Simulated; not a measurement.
# Cu(110) / 1 × (1 Rh(110), 1 Cu(110)) / Cu(110): do interface resistances add?, part 3 of 3

Aim: resistance against the number of bilayers, first Cu(110) / 1 × (1 Rh(110), 1 Cu(110)) / Cu(110).

unnamed code; plane-wave DFT, PBE, PAW files; ballistic transport by layer matching (Landauer), zero bias.

So far. Step 4 (With 4 films, k-mesh 15×10×1, bilayers 4): The conductance of the junction is 5.6e14 S/m², 8.7 % under the 6.2e14 S/m² of the last finished run, no more than the error estimates, leads' steps apart, of 4.7 and 5.6 % together. The estimate from the leads' steps, 27 %, is larger still.

### Step 6. With 6 films, k-mesh 15×10×1, bilayers 6

The stack now holds 6 films; the k-mesh follows the cell, and the energies span -0.27 to 0.27 eV.

System of this step: Cu(110) / 6 × (1 Rh(110), 1 Cu(110)) / Cu(110). The cell holds 23 atoms: 17 Cu and 6 Rh. Cell: a = 2.556 Å, b = 3.615 Å, c = 30.736 Å, α = 86.6°, β = 87.6°, γ = 90.0°. It derives from Cu and Rh. Regions: lead, 12 atoms (12 Cu); films, 11 atoms (6 Rh and 5 Cu). The structure is stacked along c, and the current runs across the ab planes.

input.yaml reads:

```yaml
crystal:
  lattice:
    - [2.5561627297, 0.0, 0.0]
    - [0.0, 3.61496, 0.0]
    - [1.2780813649, 1.80748, 30.6565821578]
  atoms:
    - { symbol: Cu, position: [0.9895774311, 0.9895774311, 0.0208451379] }
    - { symbol: Cu, position: [0.4687322932, 0.4687322932, 0.0625354137] }
    - { symbol: Cu, position: [0.9478871553, 0.9478871553, 0.1042256895] }
    - { symbol: Cu, position: [0.4270420174, 0.4270420174, 0.1459159653] }
    - { symbol: Cu, position: [0.9061968795, 0.9061968795, 0.187606241] }
    - { symbol: Cu, position: [0.3853517416, 0.3853517416, 0.2292965168] }
    - { symbol: Rh, position: [0.862793118, 0.862793118, 0.274413764] }
    - { symbol: Cu, position: [0.3402344944, 0.3402344944, 0.3195310112] }
    - { symbol: Rh, position: [0.8176758708, 0.8176758708, 0.3646482584] }
    - { symbol: Cu, position: [0.2951172472, 0.2951172472, 0.4097655056] }
    - { symbol: Rh, position: [0.7725586236, 0.7725586236, 0.4548827528] }
    - { symbol: Cu, position: [0.25, 0.25, 0.5] }
    - { symbol: Rh, position: [0.7274413764, 0.7274413764, 0.5451172472] }
    - { symbol: Cu, position: [0.2048827528, 0.2048827528, 0.5902344944] }
    - { symbol: Rh, position: [0.6823241292, 0.6823241292, 0.6353517416] }
    - { symbol: Cu, position: [0.1597655056, 0.1597655056, 0.6804689888] }
    - { symbol: Rh, position: [0.637206882, 0.637206882, 0.725586236] }
    - { symbol: Cu, position: [0.1146482584, 0.1146482584, 0.7707034832] }
    - { symbol: Cu, position: [0.5938031205, 0.5938031205, 0.812393759] }
    - { symbol: Cu, position: [0.0729579826, 0.0729579826, 0.8540840347] }
    - { symbol: Cu, position: [0.5521128447, 0.5521128447, 0.8957743105] }
    - { symbol: Cu, position: [0.0312677068, 0.0312677068, 0.9374645863] }
    - { symbol: Cu, position: [0.5104225689, 0.5104225689, 0.9791548621] }
kpoints:
  mp_grid: { grid: [15, 10, 1] }
hamiltonian:
  xc: pbe
scf:
  occupations: { method: fermi_dirac, width: 0.1 }
output:
  transmission:
    leads: [[0, 1]]
    kmesh: [28, 20]
    e_range: [-0.27, 0.27]
    de: 0.036
  write_potential: true
  write_density: true
  volumetric_format: npy
```

Launch:

```sh
$ dft run input.yaml --threads 4 --pin off --max-ram 8192MiB --backend cpu --events-out ev --progress --plain --runs-dir out
```

Numbers of over 12 decimals in the logs are rounded to 6 here.

What it wrote:

```text
Warning: crystal.symmetry: narrowed to the stabiliser of the k-point mesh — unitary ops 8 → 2; excluded 6 operations that carry a point of the 15×10×1 mesh (shift [0, 0, 0]) off the mesh (the run samples exactly the mesh kpoints.mp_grid names, as under crystal.symmetry.detect: false, and its converged state has the mesh's symmetry, not the crystal's; ε∞, the Born charges and the force constants of a linear response (`dielectric:` by the response, `phonons.method: dfpt`) are averaged over those of the crystal's operations that the state keeps within a tolerance, where `mesh_tensors`, `unaveraged_element` or `gamma_mean_max_change_ev_ang2` stands beside them; [rest of the remark cut]
Engine: dft, aarch64-unknown-linux-gnu
Pseudopotentials: kind: paw
Pseudopotential: Cu, paw, valence charge 19, recommended cutoff 420 eV (normal), Cu.paw
Pseudopotential: Rh, paw, valence charge 17, recommended cutoff 420 eV (normal), Rh.paw
Functional definition: PBE
  parameter kappa = 0.804
  parameter beta = 0.066725
  exchange = pbe_x(kappa = kappa, mu = beta*pi^2/3)
  correlation = pbe_c(beta = beta)
Crystal: 23 atoms, lattice volume = 283.280 Å³
Basis set: ecut = 420 eV, 5549 PW (Γ)
Bands: 255, of which v1, the nominal top of the filled ones, is band 213 counted from 1 (212 counted from 0)
Symmetry: 2 space group operations
k-points: 76 of 150
Non-local potential: Cu, projectors of the file, l = 0: 3, l = 1: 2, l = 2: 3, l = 3: 1
Non-local potential: Rh, projectors of the file, l = 0: 3, l = 1: 2, l = 2: 2, l = 3: 1
PAW form: soft (Blöchl's): semilocal exchange-correlation on the pseudo side does not see the compensation charge
PAW one-centre angular grid: Cu, 590 points (default); XC on 64 Gauss nodes
PAW one-centre angular grid: Rh, 590 points (default); XC on 64 Gauss nodes
Initial density: superposition of atomic densities (neutral atoms: chi_scale 0, normalization atom), corrected by the library's trained network
Initial wavefunctions: pseudopotential atomic-orbital guess
Functional: x = pbe(κ = 0.804, μ = 0.219515), c = pbe(β = 0.066725)
SCF iter   1: F=—  HF=-151043.797086 eV  |F-HF|=—  |Δ(HF+E_count)|=         —  Δρ=1.26e-2  dr2=1.41e1  ethr=1.77e-3  ⟨swp⟩=4.8  Hψ=58077  notcnv=0  defer=1482
preconditioner: auto → Kerker (q_TF=auto, 2.919 Å⁻¹)  [metal: Δε(μ)=0.001 eV  Ē_g=9.253 eV  σ=0.100 eV  W_gap=0.00  n_scr=104 (ndim 8)  ℏωp=34.2 eV  f_vac=0.000  D(μ)=22.66/eV (n_scr^D=282)]
SCF iter   2: F=—  HF=-151043.760346 eV  |F-HF|=—  |Δ(HF+E_count)|=   3.67e-2  Δρ=5.62e-3  dr2=5.65e0  ethr=1.77e-3  ⟨swp⟩=1.0  Hψ=22352  notcnv=0  defer=1498
SCF iter   3: F=—  HF=-151043.733405 eV  |F-HF|=—  |Δ(HF+E_count)|=   2.69e-2  Δρ=3.83e-3  dr2=1.27e0  ethr=1.33e-3  ⟨swp⟩=1.0  Hψ=17490  notcnv=0  defer=1573
SCF iter   4: F=—  HF=-151043.725330 eV  |F-HF|=—  |Δ(HF+E_count)|=   8.08e-3  Δρ=1.24e-3  dr2=6.30e-2  ethr=2.98e-4  ⟨swp⟩=1.0  Hψ=17490  notcnv=0  defer=1607
SCF iter   5: F=—  HF=-151043.724559 eV  |F-HF|=—  |Δ(HF+E_count)|=   7.71e-4  Δρ=6.18e-4  dr2=1.13e-2  ethr=1.48e-5  ⟨swp⟩=1.0  Hψ=17490  notcnv=0  defer=1607
SCF iter   6: F=—  HF=-151043.724349 eV  |F-HF|=—  |Δ(HF+E_count)|=   2.10e-4  Δρ=4.90e-4  dr2=1.13e-3  ethr=2.66e-6  ⟨swp⟩=1.0  Hψ=17490  notcnv=0  defer=1607
SCF iter   7: F=—  HF=-151043.724272 eV  |F-HF|=—  |Δ(HF+E_count)|=   7.66e-5  Δρ=6.92e-5  dr2=1.27e-4  ethr=2.65e-7  ⟨swp⟩=2.1  Hψ=24437  notcnv=0  defer=1607
SCF iter   8: F=—  HF=-151043.724277 eV  |F-HF|=—  |Δ(HF+E_count)|=   4.64e-6  Δρ=4.54e-5  dr2=2.12e-5  ethr=2.99e-8  ⟨swp⟩=1.4  Hψ=17699  notcnv=0  defer=1607
SCF iter   9: F=—  HF=-151043.724153 eV  |F-HF|=—  |Δ(HF+E_count)|=   1.23e-4  Δρ=1.71e-5  dr2=1.76e-6  ethr=4.98e-9  ⟨swp⟩=1.9  Hψ=19475  notcnv=0  defer=1644
SCF iter  10: F=—  HF=-151043.724153 eV  |F-HF|=—  |Δ(HF+E_count)|=   2.29e-8  Δρ=1.62e-5  dr2=2.65e-6  ethr=4.14e-10  ⟨swp⟩=2.0  Hψ=32871  notcnv=0  defer=1644
SCF iter  11: F=—  HF=-151043.724153 eV  |F-HF|=—  |Δ(HF+E_count)|=   9.83e-8  Δρ=4.48e-6  dr2=3.44e-7  ethr=4.14e-10  ⟨swp⟩=2.0  Hψ=21586  notcnv=0  defer=1644
SCF iter  12: F=-151043.724153 eV  HF=-151043.724153 eV  |F-HF|=2.37e-8  |Δ(HF+E_count)|=   1.18e-8  Δρ=1.32e-6  dr2=2.41e-8  ethr=2.35e-11  ⟨swp⟩=6.9  Hψ=61880  notcnv=0
SCF 1 converged in 12 iterations: F = -151043.724153 eV  dr2 = 2.41e-8
[...]
WARN: the run was ended behind the SCF: a stop after 874 completed steps of the transmission. The result of record stands; what else was asked for is given out only as far as it was finished by then, or is formed of that. The run will not end as completed
SCF converged after 12 iterations
Free energy (F): -151043.724153 eV
Harris-Foulkes:  -151043.724153 eV  (|F-HF|=2.37e-8)
Internal energy: -151043.009874 eV  (E = F + TS)
E sigma→0 (E₀):  -151043.367013 eV
Entropy (-TS):   -0.714279 eV (-31.056 meV/atom)
Fermi energy:    18.261453 eV
--- Per-component energies (eV) ---
  E_band       = -6496.240544
  E_kinetic    = 8546.674665
  E_local      = -88946.753926  (includes V_loc(G=0)·N_el)
  E_nonlocal   = 8752.457742
  E_hartree    = 39040.542222
  E_xc         = -2856.437449
  E_vxc        = -3639.576288  (∫ρ·V_xc dr)
  E_paw        = -49781.967928  (= ΣΔE_a)
  E_vpaw       = -9290.114133  (= ΣTr[D̂ρ^β])
  E_aug_tail   = 0.009881  (compensation charges beyond the density's cutoff)
  E_ewald      = -65797.535080
  E_smearing   = -0.714279  (= −TS)
  E_closure    = 0.000000  (closes the sum)
  Σ components = -151043.724153   (vs F -151043.724153, Δ=0.00e0)
--- Band table (eV; the first three rows and the last of 76) ---
  k-point 0: bands = [... 209 lower, 18.1568, 18.2039, 18.2343, 18.3160, 18.3307, 18.4244, 18.4813, 18.4997, ... 38 higher]
  k-point 1: bands = [... 209 lower, 18.1487, 18.2087, 18.2712, 18.3139, 18.3594, 18.3700, 18.4619, 18.4659, ... 38 higher]
  k-point 2: bands = [... 209 lower, 18.0891, 18.1270, 18.2204, 18.2955, 18.3033, 18.3187, 18.3389, 18.3973, ... 38 higher]
  k-point 75: bands = [... 209 lower, 18.4880, 18.5667, 18.5917, 18.7866, 18.9519, 19.0634, 19.2776, 19.3223, ... 38 higher]
Error: SIGTERM received: cancelled by the caller after 874 completed steps of the transmission, in an analysis behind the self-consistent cycle: that cycle's result was reported, and what else the deck asks for behind it is given out only as far as it was finished by then, or is formed of that: a resume of the run directory makes the rest
```

Run time: 18 min. Hardware: 4 threads of Arm Neoverse N1, shared host; peak memory 4.1 GiB.

The run was cut off at the time limit after its SCF cycle had converged; no result of it is taken.

The program's message: “Error: SIGTERM received: cancelled by the caller after 874 completed steps of the transmission, in an analysis behind the self-consistent cycle: that cycle's result was reported, and what else the dec …”

### Step 7. With 8 films, k-mesh 15×10×1, bilayers 8

The stack now holds 8 films; the k-mesh follows the cell, and the energies span -0.27 to 0.27 eV.

System of this step: Cu(110) / 8 × (1 Rh(110), 1 Cu(110)) / Cu(110). The cell holds 27 atoms: 19 Cu and 8 Rh. Cell: a = 2.556 Å, b = 3.615 Å, c = 36.257 Å, α = 87.1°, β = 88.0°, γ = 90.0°. It derives from Cu and Rh. Regions: lead, 12 atoms (12 Cu); films, 15 atoms (8 Rh and 7 Cu). The structure is stacked along c, and the current runs across the ab planes.

input.yaml reads:

```yaml
crystal:
  lattice:
    - [2.5561627297, 0.0, 0.0]
    - [0.0, 3.61496, 0.0]
    - [1.2780813649, 1.80748, 36.1891445392]
  atoms:
    - { symbol: Cu, position: [0.9911708236, 0.9911708236, 0.0176583528] }
    - { symbol: Cu, position: [0.4735124708, 0.4735124708, 0.0529750585] }
    - { symbol: Cu, position: [0.955854118, 0.955854118, 0.0882917641] }
    - { symbol: Cu, position: [0.4381957651, 0.4381957651, 0.1236084697] }
    - { symbol: Cu, position: [0.9205374123, 0.9205374123, 0.1589251754] }
    - { symbol: Cu, position: [0.4028790595, 0.4028790595, 0.194241881] }
    - { symbol: Rh, position: [0.8837691771, 0.8837691771, 0.2324616459] }
    - { symbol: Cu, position: [0.3646592946, 0.3646592946, 0.2706814107] }
    - { symbol: Rh, position: [0.8455494122, 0.8455494122, 0.3089011756] }
    - { symbol: Cu, position: [0.3264395298, 0.3264395298, 0.3471209405] }
    - { symbol: Rh, position: [0.8073296473, 0.8073296473, 0.3853407054] }
    - { symbol: Cu, position: [0.2882197649, 0.2882197649, 0.4235604702] }
    - { symbol: Rh, position: [0.7691098824, 0.7691098824, 0.4617802351] }
    - { symbol: Cu, position: [0.25, 0.25, 0.5] }
    - { symbol: Rh, position: [0.7308901176, 0.7308901176, 0.5382197649] }
    - { symbol: Cu, position: [0.2117802351, 0.2117802351, 0.5764395298] }
    - { symbol: Rh, position: [0.6926703527, 0.6926703527, 0.6146592946] }
    - { symbol: Cu, position: [0.1735604702, 0.1735604702, 0.6528790595] }
    - { symbol: Rh, position: [0.6544505878, 0.6544505878, 0.6910988244] }
    - { symbol: Cu, position: [0.1353407054, 0.1353407054, 0.7293185893] }
    - { symbol: Rh, position: [0.6162308229, 0.6162308229, 0.7675383541] }
    - { symbol: Cu, position: [0.0971209405, 0.0971209405, 0.805758119] }
    - { symbol: Cu, position: [0.5794625877, 0.5794625877, 0.8410748246] }
    - { symbol: Cu, position: [0.0618042349, 0.0618042349, 0.8763915303] }
    - { symbol: Cu, position: [0.544145882, 0.544145882, 0.9117082359] }
    - { symbol: Cu, position: [0.0264875292, 0.0264875292, 0.9470249415] }
    - { symbol: Cu, position: [0.5088291764, 0.5088291764, 0.9823416472] }
kpoints:
  mp_grid: { grid: [15, 10, 1] }
hamiltonian:
  xc: pbe
scf:
  occupations: { method: fermi_dirac, width: 0.1 }
output:
  transmission:
    leads: [[0, 1]]
    kmesh: [28, 20]
    e_range: [-0.27, 0.27]
    de: 0.036
  write_potential: true
  write_density: true
  volumetric_format: npy
```

What it wrote:

```text
Warning: crystal.symmetry: narrowed to the stabiliser of the k-point mesh — unitary ops 8 → 2; excluded 6 operations that carry a point of the 15×10×1 mesh (shift [0, 0, 0]) off the mesh (the run samples exactly the mesh kpoints.mp_grid names, as under crystal.symmetry.detect: false, and its converged state has the mesh's symmetry, not the crystal's; ε∞, the Born charges and the force constants of a linear response (`dielectric:` by the response, `phonons.method: dfpt`) are averaged over those of the crystal's operations that the state keeps within a tolerance, where `mesh_tensors`, `unaveraged_element` or `gamma_mean_max_change_ev_ang2` stands beside them; [rest of the remark cut]
Engine: dft, aarch64-unknown-linux-gnu
Pseudopotentials: kind: paw
Pseudopotential: Cu, paw, valence charge 19, recommended cutoff 420 eV (normal), Cu.paw
Pseudopotential: Rh, paw, valence charge 17, recommended cutoff 420 eV (normal), Rh.paw
Functional definition: PBE
  parameter kappa = 0.804
  parameter beta = 0.066725
  exchange = pbe_x(kappa = kappa, mu = beta*pi^2/3)
  correlation = pbe_c(beta = beta)
Crystal: 27 atoms, lattice volume = 334.403 Å³
Basis set: ecut = 420 eV, 6567 PW (Γ)
Bands: 299, of which v1, the nominal top of the filled ones, is band 249 counted from 1 (248 counted from 0)
Symmetry: 2 space group operations
k-points: 76 of 150
Non-local potential: Cu, projectors of the file, l = 0: 3, l = 1: 2, l = 2: 3, l = 3: 1
Non-local potential: Rh, projectors of the file, l = 0: 3, l = 1: 2, l = 2: 2, l = 3: 1
PAW form: soft (Blöchl's): semilocal exchange-correlation on the pseudo side does not see the compensation charge
PAW one-centre angular grid: Cu, 590 points (default); XC on 64 Gauss nodes
PAW one-centre angular grid: Rh, 590 points (default); XC on 64 Gauss nodes
Initial density: superposition of atomic densities (neutral atoms: chi_scale 0, normalization atom), corrected by the library's trained network
Initial wavefunctions: pseudopotential atomic-orbital guess
Functional: x = pbe(κ = 0.804, μ = 0.219515), c = pbe(β = 0.066725)
SCF iter   1: F=—  HF=-177099.369010 eV  |F-HF|=—  |Δ(HF+E_count)|=         —  Δρ=1.20e-2  dr2=1.76e1  ethr=1.77e-3  ⟨swp⟩=4.8  Hψ=68289  notcnv=0  defer=1826
preconditioner: auto → Kerker (q_TF=auto, 2.915 Å⁻¹)  [metal: Δε(μ)=0.002 eV  Ē_g=9.204 eV  σ=0.100 eV  W_gap=0.01  n_scr=120 (ndim 8)  ℏωp=34.0 eV  f_vac=0.000  D(μ)=28.96/eV (n_scr^D=354)]
SCF iter   2: F=—  HF=-177099.331370 eV  |F-HF|=—  |Δ(HF+E_count)|=   3.76e-2  Δρ=5.41e-3  dr2=7.36e0  ethr=1.77e-3  ⟨swp⟩=1.0  Hψ=26146  notcnv=0  defer=1859
```

The job ended after 3.8 min (4 threads; peak memory 5.6 GiB).

The run was cut off at its time limit.

### Step 8. Summary of results

```yaml
area_resistance_1_film: 0.427 fΩ m²
area_resistance_2_films: 0.746 fΩ m²
area_resistance_4_films: 0.901 fΩ m²
```

**Reading.** The stack adds 0.43 fΩ m² with 1 film and 0.90 fΩ m² with 4. From 2 to 4 films it grows by 21 %, though no single step exceeds the two runs' error estimates together. The last film adds 0.077 fΩ m², against 0.43 per film at the start: coherent reflections don't add like series resistors. Atoms sit on ideal sites and aren't relaxed. A lead's potential steps by up to 38 meV from period to period, which the log calls too much, so longer leads could move the result. The program's estimate of the error from the leads' steps alone runs to 27 %. Rh(110) is compressed by 4.9 % in plane to fit Cu(110), at its own atomic volume.

[Logs are printed without paths, hosts, clocks, repeated set-up lines and the standing remarks that a program may print on its own settings, such as how far it seeks lower states.]

[Hosts, paths, dates, database ids (printed as entryN), source tags and the programs' standing remarks are cut or masked in the printed files.]
